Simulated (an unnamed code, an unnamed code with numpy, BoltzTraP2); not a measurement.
# LuGaP2 (invented, CuAu-ordered zincblende type): polar coupling, polarons and model mobilities, part 2 of 2

Aim: how strongly do carriers in LuGaP2 (invented, CuAu-ordered zincblende type) couple to the lattice, and what mobility can be expected? The cell was relaxed beforehand at this level; its volume lies 15.1 % under that of the starting entry.

unnamed code; DFT PBEsol, scalar-relativistic, plane waves, PAW.

So far, gap on the ground-state mesh (eV): 0.227 in steps 2, 3 and 5. Also mean eps_inf: step 5 (zone-centre phonons and dielectric response) 9.95.

### 6. Polaron and mobility models (continued)

Parabolic valleys; elastic rates added, polar scattering with in-scattering (Rode's ladder). Holes at 300 K, model:

```
n = N_ionised (cm^-3)  mobility (cm²/Vs)  |S| (uV/K)  conductivity (S/cm)  power factor (uW/cm K²)
              1.00e15               68.1        1120               0.0109                   0.0137
              1.00e16               67.4         923                0.108                    0.092
              1.00e17               63.8         728                 1.02                    0.543
              1.00e18               52.1         544                 8.36                     2.47
              1.00e19               36.4         366                 58.3                     7.83
              1.00e20               28.2         184                  451                     15.3
```

Isotropic Froehlich model, one effective LO mode; binding, v, w, mass and radius near 0 K, while the mobility takes v and w at 300 K. Polarons, by row:

```
 carrier  Froehlich alpha  alpha hw (meV)  Feynman binding energy (meV)     v     w  model mass v²/w² (band masses)  radius (Å)  Hellwarth mobility at 300 K (cm²/Vs)
electron            0.307            12.7                          12.8  2.98  2.91                            1.05        67.3                                   316
    hole            0.494            20.4                          20.6     3  2.88                            1.08        32.9                                  66.8
```

300 K, model. Table of mobility by carriers; values in cm²/Vs:

```
carriers (cm^-3)  electron, mobility  hole, mobility
          1.0e15                 411            68.1
          1.0e16                 400            67.4
          1.0e17                 353            63.8
          1.0e18                 250            52.1
          1.0e19                 168            36.4
          1.0e20                 129            28.2
```

Models at n = N_ionised = 1e16 cm^-3; no intervalley or optical deformation scattering. The electron mobility by temperature; values in cm²/Vs:

```
temperature (K)  Hellwarth polaron  acoustic  polar optical  impurity  total
            100               3820     23300          17200     18400   4860
            150               1060     12700           3070     29500   1940
            200                577      8240           1210     41800    942
            300                316      4490            459     68900    400
            400                232      2920            286     98800    255
            500                190      2090            219     1.3e5    195
            700                148      1260            163     2.0e5    141
```

Models at n = N_ionised = 1e16 cm^-3; no intervalley or optical deformation scattering. Table of hole mobility by temperature; values in cm²/Vs:

```
temperature (K)  Hellwarth polaron  acoustic  polar optical  impurity  total
            100                807      1200           3750      8870    670
            150                224       652            670     14500    286
            200                122       423            264     20800    149
            300               66.8       231           99.9     34600   67.4
            400               49.1       150           62.3     50100   43.1
            500               40.4       107           47.6     66800   32.1
            700               31.5      64.7           35.5     1.0e5   21.9
```

Formulas: α = (e²/4πε₀ħ)(1/ε∞ − 1/ε₀)√(m/2ħω) with the density-of-states mass of one valley; Feynman's variational v and w at temperature (Ōsaka), with Hellwarth's mobility on the conductivity mass; acoustic rate ∝ D² kT g(E)/C; Brooks–Herring impurities; elastic rates added at each energy, and the polar term solved with its in-scattering on Rode's ladder of energies E ± ħω; hydrogenic level 13.6 eV · m/ε₀² on the conductivity mass. The relaxation-time rows were computed again from the same inputs, since a first pass had left out the in-scattering and read low.

The models took:

| Item | Value |
| --- | --- |
| masses from | DFT PBEsol, scalar-relativistic, plane waves, PAW  |
| coupling from | DFT PBEsol, scalar-relativistic, plane waves, PAW  |
| ε∞ | 9.949  |
| ε static | 13.35  |
| LO energy | 41.3 meV, effective (Hellwarth-Biaggio B) |
| longitudinal modulus | 111 GPa |
| potential reference | deepest semicore band  |
| electron DOS mass | 0.437 m_e, one valley and band |
| electron conductivity mass | 0.368 m_e |
| electron valleys or bands | 1  |
| electron deformation potential | 3.77 eV (0.5 at least) |
| hole DOS mass | 1.13 m_e, one valley and band |
| hole conductivity mass | 1.05 m_e |
| hole valleys or bands | 2  |
| hole deformation potential | 4.83 eV (0.5 at least) |

### 7. Outcome

```json
{
 "electron polaron": "α = 0.307, binding 12.8 meV, Hellwarth mobility (polar modes) 316 cm²/Vs at 300 K",
 "hole polaron": "α = 0.494, binding 20.6 meV, Hellwarth mobility (polar modes) 66.8 cm²/Vs at 300 K",
 "electron mobility, model, 300 K, 1e17 cm⁻³": "353 cm²/Vs",
 "hole mobility, model, 300 K, 1e17 cm⁻³": "63.8 cm²/Vs",
 "electron hydrogenic level": "28.1 meV, effective-mass donor or acceptor, conductivity mass and static constant",
 "electron bohr radius": "19.2 Å",
 "Fröhlich estimate of the gap shift": "-33.1 meV, zero-point, weak-coupling estimate"
}
```

The relaxation-time mobilities include in-scattering, computed again from the inputs after a first pass without it. Both carriers couple weakly to the polar modes (α under 1), and a band picture holds. The continuum model cannot tell whether a carrier traps itself on a few atoms, as holes do in many halides and oxides. With so small a gap the lightly doped rows ignore the carriers excited across it. Two models stand side by side: the polaron model dresses the carrier and counts polar modes alone, while the relaxation-time model keeps the bare mass and adds acoustic and impurity scattering, so their mobilities need not agree. Hellwarth's formula also reads low where kT is well under the phonon energy, by about 3kT/2ħω. For electrons at 300 K and 1e16 cm⁻³ the polar optical scattering limits the model's mobility. For holes at 300 K and 1e16 cm⁻³ the polar optical scattering limits the model's mobility. The pressure coefficient in the table follows from the strain along each axis, since pressure strains this cell unevenly. The masses differ strongly by direction, which one averaged mobility hides. These are closed-form models on parabolic, isotropic bands, good for trends. They leave out intervalley, optical deformation and piezoelectric scattering, so where polar coupling is weak the mobilities can be several times too high, for holes up to ten times. Semilocal functionals usually give gaps that are too small, and light masses that are too light along with them. Spin–orbit coupling is left out, which can shift and split bands of the heavier elements. The structure was built on a prototype and is not known to exist; its stability against other structures was not tested. The field response is not converged on this k-mesh. Below cubic symmetry pressure strains the axes unequally, so the pressure coefficient is built from the potentials along the axes and differs from −a/B.

Wall times in the study that this comes from, which may hold more runs than are used here (unnamed code, PBEsol, LuGaP2, 4 atoms, k-mesh 10×10×6, cutoff 420 eV), all on 2 threads of AMD EPYC 9R45 (Zen 5), shared host:

| run | wall time |
| --- | --- |
| cell relaxation | 17 s |
| SCF and states at listed k-points, from a saved state | 12 s |
| DFPT phonons | 2.9 min |

[Launcher and loader lines and one remark on files are left out of these logs.]

[Logs are printed without paths, hosts, clocks, repeated set-up lines and the standing remarks that a program may print on its own settings, such as how far it seeks lower states.]

[Hosts, paths, dates, database ids (printed as entryN), source tags and the programs' standing remarks are cut or masked in the printed files.]
